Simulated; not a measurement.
# SrHfO3 (model cell, started as cubic perovskite with Hf in the octahedra): following an unstable mode, part 3 of 3

Aim: this structure of SrHfO3 (model cell, started as cubic perovskite with Hf in the octahedra) is to be tested for unstable modes, and one is followed downhill.

DFT LDA, scalar-relativistic, plane waves, PAW; PAW set soft_1.

So far. Step 5 (Energy along the mode, all amplitudes (two of the runs …): The lowest of the steps tried is at 0.32 Å, 39.4 meV/atom below the parent; the bottom of the well need not coincide with a step. Step 7 (The new phase in its own primitive cell): The largest force component left is 0.022 meV/Å and the pressure is -0.004 GPa, within the tolerances set. The cell now holds 13.16 Å³/atom. The relaxed cell has a = 5.730, c = 13.882 Å (conventional setting).

The structure was built from a prototype and need not be the compound's stable phase.

**8. Modes of the new phase, k-mesh 6×6×6**

A relaxed structure may still be a saddle point, so its zone-centre modes are computed. The response to a homogeneous field gives the Born charges and the dielectric tensor.

input.yaml reads:

```yaml
crystal:
  lattice:
    - [2.864927099, 1.6540664318, 4.627213471]
    - [-2.864927099, 1.6540664318, 4.627213471]
    - [0.0, -3.3081328636, 4.627213471]
  atoms:
    - { symbol: Sr, position: [0.75, 0.75, 0.75] }
    - { symbol: Sr, position: [0.25, 0.25, 0.25] }
    - { symbol: Hf, position: [0.5, 0.5, 0.5] }
    - { symbol: Hf, position: [0.0, 0.0, 0.0] }
    - { symbol: O, position: [0.3181948321, 0.75, 0.1818051679] }
    - { symbol: O, position: [0.6818051679, 0.25, 0.8181948321] }
    - { symbol: O, position: [0.1818051679, 0.3181948321, 0.75] }
    - { symbol: O, position: [0.8181948321, 0.6818051679, 0.25] }
    - { symbol: O, position: [0.25, 0.8181948321, 0.6818051679] }
    - { symbol: O, position: [0.75, 0.1818051679, 0.3181948321] }
kpoints:
  mp_grid: { grid: [6, 6, 6] }
hamiltonian:
  xc: lda
  pseudopotentials: { kind: paw, paw: { folder: soft_1 }, xc_functional: pbe }
scf:
  occupations: { method: fixed }
output:
  eigenvalues: true
phonons:
  method: dfpt
  dielectric: true
  rigid_motions: translations
```

On the command line:

```bash
$ dft run input.yaml --threads 8 --pin off --max-ram 16384MiB --backend cpu --events-out ev --progress --plain --runs-dir out
```

Numbers of over 12 decimals in the logs are rounded to 6 here.

What it wrote:

```text
[...]
Crystal: 10 atoms, lattice volume = 131.564 Å³
Basis set: ecut = 420 eV, 2625 PW (Γ), exchange–correlation on 80×80×80 points (8 copies of the dense FFT grid, shifted against one another)
Bands: 65, of which v1, the nominal top of the filled ones, is band 54 counted from 1 (53 counted from 0)
Symmetry: 12 space group operations
k-points: 112 of 216 (irreducible under 1 space group operation, time reversal used)
[...]
SCF iter   1: F=—  HF=-41197.417552 eV  |F-HF|=—  |Δ(HF+E_count)|=         —  Δρ=9.09e-2  dr2=8.86e0  ethr=3.10e-3  ⟨swp⟩=5.1  Hψ=25101  notcnv=0  defer=799
[...]
SCF iter  11: F=-41194.815974 eV  HF=-41194.815974 eV  |F-HF|=9.46e-11  |Δ(HF+E_count)|=  5.09e-11  Δρ=2.49e-7  dr2=8.79e-11  ethr=1.00e-12  ⟨swp⟩=19.4  Hψ=62414  notcnv=0
SCF 1 converged in 11 iterations: F = -41194.815974 eV  dr2 = 8.79e-11
[...]
NSCF: frozen V_eff on 6 k-points
DFPT response loops at Γ: preconditioner auto → none (the input reference at scf.mixing.eps_inf says where Resta's filter doesn't serve); β = 0.50; Broyden in place of MSR1
SCF converged after 11 iterations
Free energy (F): -41194.815974 eV
[...]
Internal energy: -41194.815974 eV  (E = F + TS)
E sigma→0 (E₀):  -41194.815974 eV
Fermi energy:    10.551834 eV
[...]
--- Band table (eV; the first three rows and the last of 112) ---
  k-point 0: bands = [... 50 lower, 10.1729, 10.3604, 10.3604, 10.5518, 14.5669, 14.7070, 14.7070, 16.0010, ... 7 higher]
  k-point 1: bands = [... 50 lower, 10.1262, 10.2867, 10.3105, 10.3969, 14.8673, 14.9995, 15.0051, 16.4150, ... 7 higher]
  k-point 2: bands = [... 50 lower, 9.9314, 10.1555, 10.2490, 10.2837, 15.5211, 15.6812, 15.7567, 16.9296, ... 7 higher]
  k-point 111: bands = [... 50 lower, 9.8011, 9.8011, 9.8908, 9.8908, 16.4607, 16.4607, 16.4755, 16.4755, ... 7 higher]
--- Phonons (Γ-DFPT): 6 representative perturbations + reference, on 112 of 216 k-points (Σ response iterations 28) ---
  k mesh reduced under 1 symmetry operation, with k and −k counted as one. Each operation leaves every solved perturbation unchanged. A smaller set is not considered because the run solves the response to a homogeneous field
  ASR residual: 3.630e-4 → 0.000e0 eV/Å²; symmetrization residual: 4.924e-6 eV/Å²
  ASR residual per site (eV/Å²): 3.63e-4 3.63e-4 8.57e-5 8.57e-5 8.99e-5 8.99e-5 9.12e-5 9.12e-5 8.99e-5 8.99e-5
  Γ frequencies (cm⁻¹): -50.74 -50.74 0.00 0.00 0.00 37.85 88.86 119.45 119.45 172.86 172.86 174.65 174.65 190.68 213.00 213.00 217.61 271.18 278.56 278.56 321.59 363.27 415.13 415.13 534.38 561.99 561.99 618.31 618.31 832.66
  ε∞ (high-frequency dielectric tensor):
        4.539303     0.000000     0.000000
        0.000000     4.539303     0.000000
        0.000000     0.000000     4.391958
  softest optical mode at Γ: -50.74 cm⁻¹; the repairs (sum rule, projections) moved no ω² at Γ by more than (2.02 cm⁻¹)²
  Born effective charges Z* (e; rows j = field, columns β = displacement):
    site 0:
         2.57799    0.00000    0.00000
        -0.00000    2.57799    0.00000
         0.00000    0.00000    2.39002
    site 1:
         2.57799    0.00000    0.00000
        -0.00000    2.57799    0.00000
         0.00000    0.00000    2.39002
    site 2:
         5.82245   -0.38143    0.00000
         0.38143    5.82245    0.00000
         0.00000   -0.00000    5.55550
    site 3:
         5.82245    0.38143    0.00000
        -0.38143    5.82245   -0.00000
         0.00000    0.00000    5.55550
    site 4:
        -3.19764    0.68848   -1.05898
         0.68848   -2.40266    0.61140
        -1.11260    0.64236   -2.64851
    site 5:
        -3.19764    0.68848   -1.05898
         0.68848   -2.40266    0.61140
        -1.11260    0.64236   -2.64851
    site 6:
        -2.00516   -0.00000   -0.00000
        -0.00000   -3.59514   -1.22280
        -0.00000   -1.28472   -2.64851
    site 7:
        -2.00516   -0.00000   -0.00000
        -0.00000   -3.59514   -1.22280
        -0.00000   -1.28472   -2.64851
    site 8:
        -3.19764   -0.68848    1.05898
        -0.68848   -2.40266    0.61140
         1.11260    0.64236   -2.64851
    site 9:
        -3.19764   -0.68848    1.05898
        -0.68848   -2.40266    0.61140
         1.11260    0.64236   -2.64851
  Z* charge neutrality: 1.488e-5 e pre-enforcement
  k-mesh period / interband length: 34.1 Å / 1.58 Å = 21.63 at k = (0.0000, 0.0000, 0.0000), direct gap 4.015 eV — 14 or more, which is no proof of convergence
  optical modes at Γ without the LO–TO term, one row a degenerate level:
      ω (cm⁻¹)  modes    IR ((D/Å)²/amu)
        -50.74      2             0.0000
         37.85      1            21.7402
         88.86      1             0.0000
        119.45      2            13.6852
        172.86      2             0.0000
        174.65      2            24.2982
        190.68      1            24.7687
[...]
optical modes at Γ + LO–TO along q̂ = [1.0000, 0.0000, 0.0000]:
      ω (cm⁻¹)  modes    IR ((D/Å)²/amu)
[...]
optical modes at Γ + LO–TO along q̂ = [0.0000, 1.0000, 0.0000]:
      ω (cm⁻¹)  modes    IR ((D/Å)²/amu)
[...]
optical modes at Γ + LO–TO along q̂ = [0.0000, 0.0000, 1.0000]:
      ω (cm⁻¹)  modes    IR ((D/Å)²/amu)
[...]
213.00      2             8.6824
        217.61      1             0.0000
        271.18      1             0.0000
        278.56      2            72.6357
        321.59      1             0.0000
        339.99      1            10.5172
        363.27      1             0.0000
        415.13      2             0.0000
        561.99      2            64.8538
        618.31      2             0.0000
        714.06      1            75.0120
        832.66      1             0.0000
```

Elapsed: 3.6 min, on 8 threads of Arm Neoverse V2, shared host; peak memory 3.9 GiB.

Numbers from this step:

| Quantity | Value |
| --- | --- |
| sum-rule residual before enforcement | 3.63e-4 eV/Å² |
| miss of the charge sum rule | 1.49e-5 e |
| point group | -3m |
| highest optical mode at the zone centre (no LO-TO term) | 832.7 cm⁻¹ |
| lowest optical zone-centre mode | -50.74 cm⁻¹ |
| mean high-frequency dielectric constant | 4.490 |
| largest Born charge (third of the trace) | 5.733 e |
| top of the zone-centre spectrum with the field | 832.7 cm⁻¹ |

Without the LO-TO term. Patterns of degenerate modes are one choice out of their space. The modes at Γ (shares of kinetic energy by element, %) (negative means imaginary):

```csv
mode,frequency (cm⁻¹),symmetry,Sr %,Hf %,O %
1,-50.7,Eg,18,0,82
2,-50.7,Eg,18,0,82
3,0.0,acoustic,28,57,15
4,0.0,acoustic,28,57,15
5,0.0,acoustic,28,57,15
6,37.9,A2u,56,5,39
7,88.9,A2g,97,0,3
8,119.5,Eu,39,8,52
9,119.5,Eu,39,8,52
10,172.9,Eg,82,0,18
11,172.9,Eg,82,0,18
12,174.7,Eu,18,43,39
13,174.7,Eu,18,43,39
14,190.7,A2u,16,37,47
15,213.0,Eu,13,62,25
16,213.0,Eu,13,62,25
17,217.6,A1u,0,96,4
18,271.2,A1g,0,0,100
19,278.6,Eu,2,29,69
20,278.6,Eu,2,29,69
21,321.6,A1u,0,4,96
22,363.3,A2g,3,0,97
23,415.1,Eg,0,0,100
24,415.1,Eg,0,0,100
25,534.4,A2u,0,2,98
26,562.0,Eu,0,1,99
27,562.0,Eu,0,1,99
28,618.3,Eg,0,0,100
29,618.3,Eg,0,0,100
30,832.7,A2g,0,0,100
```

Displacements in mode 1 (-50.7 cm⁻¹), the largest set to 1:
```
Sr1 -0.21 -0.28  0.00
Sr2  0.21  0.28  0.00
Hf3  0.00  0.00  0.00
Hf4  0.00  0.00  0.00
O5  -0.36 -0.42  0.14
O6   0.36  0.42 -0.14
O7  -0.33 -0.61  0.86
O8   0.33  0.61 -0.86
O9   0.51  0.54  1.00
O10 -0.51 -0.54 -1.00
```

Displacements in mode 26 (562.0 cm⁻¹), the largest set to 1:
```
Sr1  0.00 -0.01  0.00
Sr2  0.00 -0.01  0.00
Hf3 -0.01 -0.06  0.00
Hf4  0.01 -0.06  0.00
O5  -0.61 -0.11 -0.49
O6  -0.61 -0.11 -0.49
O7   0.00  0.96  1.00
O8   0.00  0.96  1.00
O9   0.62 -0.10 -0.51
O10  0.62 -0.10 -0.51
```

Optical modes at the zone centre, without and with the macroscopic field of the longitudinal modes; each column is sorted by frequency, so a row need not hold one and the same mode. Modes with and without the field, by row:

```csv
rank among optical modes,no field (cm⁻¹),"q along (1, 0, 0) (cm⁻¹)","q along (0, 0, 1) (cm⁻¹)"
1,-50.7,-50.7,-50.7
2,-50.7,-50.7,-50.7
3,37.9,37.9,88.9
4,88.9,88.9,119.5
5,119.5,119.5,119.5
6,119.5,132.5,123.1
7,172.9,172.9,172.9
8,172.9,172.9,172.9
9,174.7,174.7,174.7
10,174.7,190.7,174.7
11,190.7,195,213
12,213,213,213
13,213,217.6,217.6
14,217.6,223.9,271.2
15,271.2,271.2,278.6
16,278.6,278.6,278.6
17,278.6,321.6,321.6
18,321.6,363.3,340
19,363.3,415.1,363.3
20,415.1,415.1,415.1
21,415.1,422.5,415.1
22,534.4,534.4,562
23,562,562,562
24,562,618.3,618.3
25,618.3,618.3,618.3
26,618.3,726.8,714.1
27,832.7,832.7,832.7
```

Born charge (rows field, columns displacement) (e), principal values of the symmetric part by kind of site:

```csv
atom,atoms with these values,low,middle,high,mean
Sr1,2,2.39,2.58,2.58,2.52
Hf3,2,5.56,5.82,5.82,5.73
O5,6,-4.46,-2.01,-1.78,-2.75
```

In full for O5:

```
-3.20  0.69 -1.06
 0.69 -2.40  0.61
-1.11  0.64 -2.65
```

High-frequency dielectric tensor:

```
4.54 0.00 0.00
0.00 4.54 0.00
0.00 0.00 4.39
```

Transverse modes; imaginary modes are left out. Infrared lines, with heights relative to the strongest:

```csv
position (cm⁻¹),label,relative intensity
38,A2u,30
89,A2g,0.0
119,Eu,19
173,Eg,0.0
175,Eu,33
191,A2u,34
213,Eu,12
218,A1u,0.0
271,A1g,0.0
279,Eu,100
322,A1u,0.0
363,A2g,0.0
415,Eg,0.0
534,A2u,54
562,Eu,89
618,Eg,0.0
833,A2g,0.0
```

Before it was imposed, the acoustic sum rule was missed by 3.6e-4 eV/Å² and the charge sum rule by 1.5e-5 e. Small misses are needed for a sound result but don't prove that mesh and cutoff are converged. The lowest optical mode is imaginary, 50.7i cm⁻¹, so the energy falls along it.

**9. Outcome**

```json
{
  "unstable mode of the parent": "q = (-0.5, -0.5, -0.5), 187i cm⁻¹",
  "depth at the lowest point sampled": "39.4 meV/atom",
  "largest atomic shift at that point": "0.32 Å",
  "space group reached (within 0.01 Å)": "R-3c",
  "energy gained over the parent (first relaxation, on the mesh of the frozen mode)": "47.0 meV/atom",
  "volume per atom, phase reached": "13.2 Å³",
  "gap on the k-mesh, phase reached": "4.02 eV",
  "lowest optical zone-centre mode, phase reached": "-50.7 cm⁻¹",
  "highest optical mode at the zone centre (no LO-TO term), phase reached": "833 cm⁻¹"
}
```

**Reading.** Along this mode the structure falls into R-3c, 47.0 meV/atom below the parent. At the parent's cell the well is 39.44 meV/atom deep on the steps tried, with its lowest point at a shift of 0.32 Å. Relaxing atoms and cell changes the gain by +7.52 meV/atom against the lowest step (energies at zero smearing). The new phase still has an imaginary mode at the zone centre of its cell, so it is a saddle point on the way to a lower structure. Of the 4 patterns followed to their end from this parent, this one ends 2.93 meV/atom above the lowest, Imma. Each path keeps the symmetry of its pattern, so a lower phase may lie along a pattern not tried. Spin-orbit coupling is left out, which can matter for the heavy elements here. The PAW files were made for PBE and serve the other functionals too. The starting cell was built on a prototype and not taken from a measurement, so the phase need not exist.

[Logs are printed without paths, hosts, clocks, repeated set-up lines and the standing remarks that a program may print on its own settings, such as how far it seeks lower states.]

[Hosts, paths, dates, database ids (printed as entryN), source tags and the programs' standing remarks are cut or masked in the printed files.]
